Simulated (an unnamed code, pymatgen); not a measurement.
# Mn₂InMo₄: diffraction from a script

Wanted: positions, intensities and indices of the lines of Mn2InMo4. The structure is made up (other elements in a known structure type) and was relaxed with DFT (PBE) in that symmetry; it need not be stable.

Library: pymatgen 2026.9.24; kinematic powder X-ray diffraction, neutral independent atoms without anomalous dispersion, Lorentz-polarisation factor of an unpolarised beam without monochromator. For the neutron runs: kinematic powder neutron diffraction, constant wavelength, bound coherent scattering lengths of natural elements, Lorentz factor 1/(sin² θ cos θ), nuclear scattering alone.

## Run 1: Ag Kα (mean) X-rays, λ = 0.560885 Å

Contents of POSCAR:

```
sample
1.0
    3.5636301600     0.0000000000     0.0000000000
   -1.7818150800     3.0861942500     0.0000000000
    0.0000000000     0.0000000000    33.2445390000
In Mo Mn
3 12 6
Direct
0.00000000 0.00000000 0.00000000
0.66666667 0.33333333 0.33333333
0.33333333 0.66666667 0.66666667
0.00000000 0.00000000 0.73648000
0.33333333 0.66666667 0.93019000
0.00000000 0.00000000 0.86160000
0.33333333 0.66666667 0.80507000
0.66666667 0.33333333 0.06981000
0.00000000 0.00000000 0.26352000
0.66666667 0.33333333 0.19493000
0.00000000 0.00000000 0.13840000
0.33333333 0.66666667 0.40315000
0.66666667 0.33333333 0.59685000
0.33333333 0.66666667 0.52826000
0.66666667 0.33333333 0.47174000
0.66666667 0.33333333 0.89602000
0.66666667 0.33333333 0.77065000
0.33333333 0.66666667 0.22935000
0.33333333 0.66666667 0.10398000
0.00000000 0.00000000 0.56268000
0.00000000 0.00000000 0.43732000
```

Contents of run.py:

```python
from pymatgen.analysis.diffraction.xrd import XRDCalculator
from pymatgen.core import Structure

s = Structure.from_file("POSCAR")
print(s.composition.formula, "|", len(s), "sites | density %.3f g/cm^3" % s.density)
calc = XRDCalculator(wavelength="AgKa", debye_waller_factors={"In": 0.86, "Mo": 1.12, "Mn": 1.35})
pat = calc.get_pattern(s, two_theta_range=(1, 30))
from math import pi
print("  2theta        Q        d        I  hkl")
for tt, d, i, hkls in zip(pat.x, pat.d_hkls, pat.y, pat.hkls):
    if i >= 1:
        print(f"{tt:8.3f} {2 * pi / d:8.4f} {d:8.4f} {i:8.2f}  " + " ".join("(" + " ".join(map(str, h["hkl"])) + ")x%d" % h["multiplicity"] for h in hkls))
```

```console
$ python run.py
```

```text
Mn6 In3 Mo12 | 21 sites | density 8.290 g/cm^3
  2theta        Q        d        I  hkl
   2.900   0.5670  11.0815     8.79  (0 0 0 3)x2
   5.802   1.1340   5.5408     1.47  (0 0 0 6)x2
   8.708   1.7010   3.6938     2.55  (0 0 0 9)x2
  10.472   2.0447   3.0730     8.87  (1 0 -1 1)x12
  11.125   2.1717   2.8932     6.78  (1 0 -1 4)x12
  11.620   2.2680   2.7704     2.04  (0 0 0 12)x2
  12.443   2.4280   2.5878   100.00  (1 0 -1 7)x12
  12.998   2.5359   2.4777    31.54  (1 0 -1 8)x12
  14.245   2.7779   2.2618    13.53  (1 0 -1 10)x12
  14.539   2.8350   2.2163    11.05  (0 0 0 15)x2
  14.925   2.9098   2.1593     3.27  (1 0 -1 11)x12
  17.140   3.3386   1.8820    13.07  (1 0 -1 14)x12
  18.111   3.5263   1.7818    44.88  (2 -1 -1 0)x6
  18.729   3.6455   1.7236    10.19  (1 0 -1 16)x12
  19.549   3.8037   1.6519     7.61  (1 0 -1 17)x12
  20.128   3.9151   1.6049     1.27  (2 -1 -1 9)x12
  20.965   4.0762   1.5414     1.27  (2 0 -2 1)x12
  21.234   4.1280   1.5221     1.42  (1 0 -1 19)x12
  21.571   4.1927   1.4986     1.89  (2 -1 -1 12)x12
  22.033   4.2813   1.4676    16.22  (2 0 -2 7)x12
  22.357   4.3435   1.4466     5.93  (2 0 -2 8)x12
  23.116   4.4891   1.3997     2.61  (2 0 -2 10)x12
  23.302   4.5246   1.3887    14.71  (2 -1 -1 15)x12
  23.851   4.6297   1.3572     3.87  (1 0 -1 22)x12
  24.743   4.8001   1.3090     9.01  (1 0 -1 23)x12
  25.036   4.8560   1.2939     3.45  (2 0 -2 14)x12
  26.168   5.0719   1.2388     2.99  (2 0 -2 16)x12
  26.772   5.1868   1.2114     2.33  (2 0 -2 17)x12
  28.667   5.5466   1.1328    11.79  (3 -1 -2 7)x24
  28.921   5.5947   1.1231     4.72  (3 -1 -2 8)x24
  29.319   5.6700   1.1082     1.49  (0 0 0 30)x2
  29.522   5.7084   1.1007     1.94  (3 -1 -2 10)x24
```

Time and hardware: 0.95 s on 4 threads of AMD EPYC 9B45 (Zen 5) (shared host), peak memory 0.16 GiB.

32 lines are printed; the strongest is 107 at 12.44° (d = 2.588 Å).

## Run 2: neutrons of λ = 2.52 Å (absorption by In left out)

run.py:

```python
from pymatgen.analysis.diffraction.neutron import NDCalculator
from pymatgen.core import Structure

s = Structure.from_file("POSCAR")
print(s.composition.formula, "|", len(s), "sites | density %.3f g/cm^3" % s.density)
calc = NDCalculator(wavelength=2.52, debye_waller_factors={"In": 1.22, "Mo": 1.3, "Mn": 1.46})
pat = calc.get_pattern(s, two_theta_range=(10, 140))
rows = sorted(zip(pat.y, pat.x, pat.d_hkls, pat.hkls), key=lambda r: -r[0])[:25]
print("the strongest lines\n     I   2theta       d  hkl")
for i, tt, d, hkls in rows:
    print("%6.1f %8.3f %7.4f  " % (i, tt, d) + " ".join("(" + " ".join(map(str, h["hkl"])) + ")x%d" % h["multiplicity"] for h in hkls))
```

```console
$ python run.py
```

```text
Mn6 In3 Mo12 | 21 sites | density 8.290 g/cm^3
the strongest lines
     I   2theta       d  hkl
 100.0  130.280  1.3887  (2 -1 -1 15)x12
  80.9   61.134  2.4777  (1 0 -1 8)x12
  39.5   48.413  3.0730  (1 0 -1 1)x12
  39.2  121.154  1.4466  (2 0 -2 8)x12
  31.4   49.070  3.0343  (1 0 -1 2)x12
  28.8  136.376  1.3572  (1 0 -1 22)x12
  26.7   58.274  2.5878  (1 0 -1 7)x12
  26.7   69.293  2.2163  (0 0 0 15)x2
  24.4   90.006  1.7818  (2 -1 -1 0)x6
  12.7  109.654  1.5414  (2 0 -2 1)x12
  12.1  118.310  1.4676  (2 0 -2 7)x12
  10.4  103.463  1.6049  (2 -1 -1 9)x12
  10.3  110.180  1.5365  (2 0 -2 2)x12
   8.1   53.501  2.7993  (1 0 -1 5)x12
   7.6   39.889  3.6938  (0 0 0 9)x2
   6.0   67.708  2.2618  (1 0 -1 10)x12
   4.5  111.747  1.5221  (1 0 -1 19)x12
   4.5   99.419  1.6519  (1 0 -1 17)x12
   3.6  128.372  1.3997  (2 0 -2 10)x12
   3.5   86.034  1.8469  (0 0 0 18)x2
   3.1  113.910  1.5031  (2 0 -2 5)x12
   2.1   26.289  5.5408  (0 0 0 6)x2
   1.8   84.058  1.8820  (1 0 -1 14)x12
   1.7   51.635  2.8932  (1 0 -1 4)x12
   1.4   95.943  1.6963  (2 -1 -1 6)x12
```

Run time: 0.92 s on 4 threads of AMD EPYC 9B45 (Zen 5), on a shared host, peak memory 0.16 GiB.

25 lines are printed; the strongest is 1 1 15 at 130.28° (d = 1.389 Å).

## Run 3: Mo Kα (mean) X-rays, λ = 0.71073 Å

Contents of sample.cif:

```cif
data_sample
_cell_length_a 3.56363
_cell_length_b 3.56363
_cell_length_c 33.24454
_cell_angle_alpha 90.0000
_cell_angle_beta 90.0000
_cell_angle_gamma 120.0000
_space_group_name_H-M_alt 'R-3m'
_space_group_IT_number 166
loop_
_space_group_symop_operation_xyz
  'x,y,z'
  '-x,-y,-z'
  '-y,x-y,z'
  'y,-x+y,-z'
  '-x+y,-x,z'
  'x-y,x,-z'
  'y,x,-z'
  '-y,-x,z'
  'x-y,-y,-z'
  '-x+y,y,z'
  '-x,-x+y,-z'
  'x,x-y,z'
  'x+666667/1000000,y+333333/1000000,z+333333/1000000'
  '-x+666667/1000000,-y+333333/1000000,-z+333333/1000000'
  '-y+666667/1000000,x-y+333333/1000000,z+333333/1000000'
  'y+666667/1000000,-x+y+333333/1000000,-z+333333/1000000'
  '-x+y+666667/1000000,-x+333333/1000000,z+333333/1000000'
  'x-y+666667/1000000,x+333333/1000000,-z+333333/1000000'
  'y+666667/1000000,x+333333/1000000,-z+333333/1000000'
  '-y+666667/1000000,-x+333333/1000000,z+333333/1000000'
  'x-y+666667/1000000,-y+333333/1000000,-z+333333/1000000'
  '-x+y+666667/1000000,y+333333/1000000,z+333333/1000000'
  '-x+666667/1000000,-x+y+333333/1000000,-z+333333/1000000'
  'x+666667/1000000,x-y+333333/1000000,z+333333/1000000'
  'x+333333/1000000,y+666667/1000000,z+666667/1000000'
  '-x+333333/1000000,-y+666667/1000000,-z+666667/1000000'
  '-y+333333/1000000,x-y+666667/1000000,z+666667/1000000'
  'y+333333/1000000,-x+y+666667/1000000,-z+666667/1000000'
  '-x+y+333333/1000000,-x+666667/1000000,z+666667/1000000'
  'x-y+333333/1000000,x+666667/1000000,-z+666667/1000000'
  'y+333333/1000000,x+666667/1000000,-z+666667/1000000'
  '-y+333333/1000000,-x+666667/1000000,z+666667/1000000'
  'x-y+333333/1000000,-y+666667/1000000,-z+666667/1000000'
  '-x+y+333333/1000000,y+666667/1000000,z+666667/1000000'
  '-x+333333/1000000,-x+y+666667/1000000,-z+666667/1000000'
  'x+333333/1000000,x-y+666667/1000000,z+666667/1000000'
loop_
_atom_site_label
_atom_site_type_symbol
_atom_site_fract_x
_atom_site_fract_y
_atom_site_fract_z
_atom_site_occupancy
  In1 In 0.000000 0.000000 0.000000 1
  Mo1 Mo 0.000000 0.000000 0.73648 1
  Mo2 Mo 0.000000 0.000000 0.86160 1
  Mn1 Mn 0.666667 0.333333 0.89602 1
```

run.py:

```python
from pymatgen.analysis.diffraction.xrd import XRDCalculator
from pymatgen.core import Structure

s = Structure.from_file("sample.cif")
print(s.composition.formula, "|", len(s), "sites | density %.3f g/cm^3" % s.density)
calc = XRDCalculator(wavelength="MoKa")
pat = calc.get_pattern(s, two_theta_range=(1, 30))
from math import pi
print("  2theta        Q        d        I  hkl")
for tt, d, i, hkls in zip(pat.x, pat.d_hkls, pat.y, pat.hkls):
    if i >= 0.1:
        print(f"{tt:8.3f} {2 * pi / d:8.4f} {d:8.4f} {i:8.2f}  " + " ".join("(" + " ".join(map(str, h["hkl"])) + ")x%d" % h["multiplicity"] for h in hkls))
```

```console
$ python run.py
```

```text
Mn6 In3 Mo12 | 21 sites | density 8.290 g/cm^3
  2theta        Q        d        I  hkl
   3.675   0.5670  11.0815     8.24  (0 0 0 3)x2
   7.355   1.1340   5.5408     1.42  (0 0 0 6)x2
  11.041   1.7010   3.6938     2.46  (0 0 0 9)x2
  13.281   2.0447   3.0730     8.49  (1 0 -1 1)x12
  13.451   2.0707   3.0343     0.49  (1 0 -1 2)x12
  14.111   2.1717   2.8932     6.58  (1 0 -1 4)x12
  14.740   2.2680   2.7704     1.99  (0 0 0 12)x2
  15.786   2.4280   2.5878   100.00  (1 0 -1 7)x12
  16.493   2.5359   2.4777    31.32  (1 0 -1 8)x12
  18.079   2.7779   2.2618    14.13  (1 0 -1 10)x12
  18.453   2.8350   2.2163    11.19  (0 0 0 15)x2
  18.945   2.9098   2.1593     3.32  (1 0 -1 11)x12
  20.794   3.1909   1.9691     0.30  (1 0 -1 13)x12
  21.768   3.3386   1.8820    13.88  (1 0 -1 14)x12
  23.008   3.5263   1.7818    48.65  (2 -1 -1 0)x6
  23.308   3.5716   1.7592     0.46  (2 -1 -1 3)x12
  23.797   3.6455   1.7236    11.15  (1 0 -1 16)x12
  24.186   3.7041   1.6963     0.29  (2 -1 -1 6)x12
  24.846   3.8037   1.6519     8.76  (1 0 -1 17)x12
  25.586   3.9151   1.6049     1.40  (2 -1 -1 9)x12
  25.944   3.9690   1.5831     0.52  (0 0 0 21)x2
  26.658   4.0762   1.5414     1.33  (2 0 -2 1)x12
  27.003   4.1280   1.5221     1.53  (1 0 -1 19)x12
  27.092   4.1414   1.5172     1.06  (2 0 -2 4)x12
  27.434   4.1927   1.4986     2.06  (2 -1 -1 12)x12
  28.026   4.2813   1.4676    18.88  (2 0 -2 7)x12
  28.107   4.2934   1.4635     0.87  (1 0 -1 20)x12
  28.441   4.3435   1.4466     6.70  (2 0 -2 8)x12
  29.416   4.4891   1.3997     3.28  (2 0 -2 10)x12
  29.654   4.5246   1.3887    17.03  (2 -1 -1 15)x12
  29.730   4.5360   1.3852     0.52  (0 0 0 24)x2
  29.971   4.5718   1.3743     0.82  (2 0 -2 11)x12
```

Run time: 0.86 s on 4 threads of AMD EPYC 9B45 (Zen 5), on a shared host, peak memory 0.21 GiB.

32 lines are printed; the strongest is 107 at 15.79° (d = 2.588 Å).

**Reading.** The cell of run 1 is trigonal, R-3m. All indices obey -h+k+l=3n, so the lattice is rhombohedrally centred (R). The space group sets no further condition on zones or rows. Absences alone leave R3, R-3, R32, R3m and R-3m; intensities must choose among them. pymatgen writes hexagonal indices with four numbers and prints one member of each family of equal d, which need not be the member that the centring allows; its multiplicities count absent members too.

[Logs are printed without paths, hosts, clocks, repeated set-up lines and the standing remarks that a program may print on its own settings, such as how far it seeks lower states.]

[A formula made up here can match a known compound.]
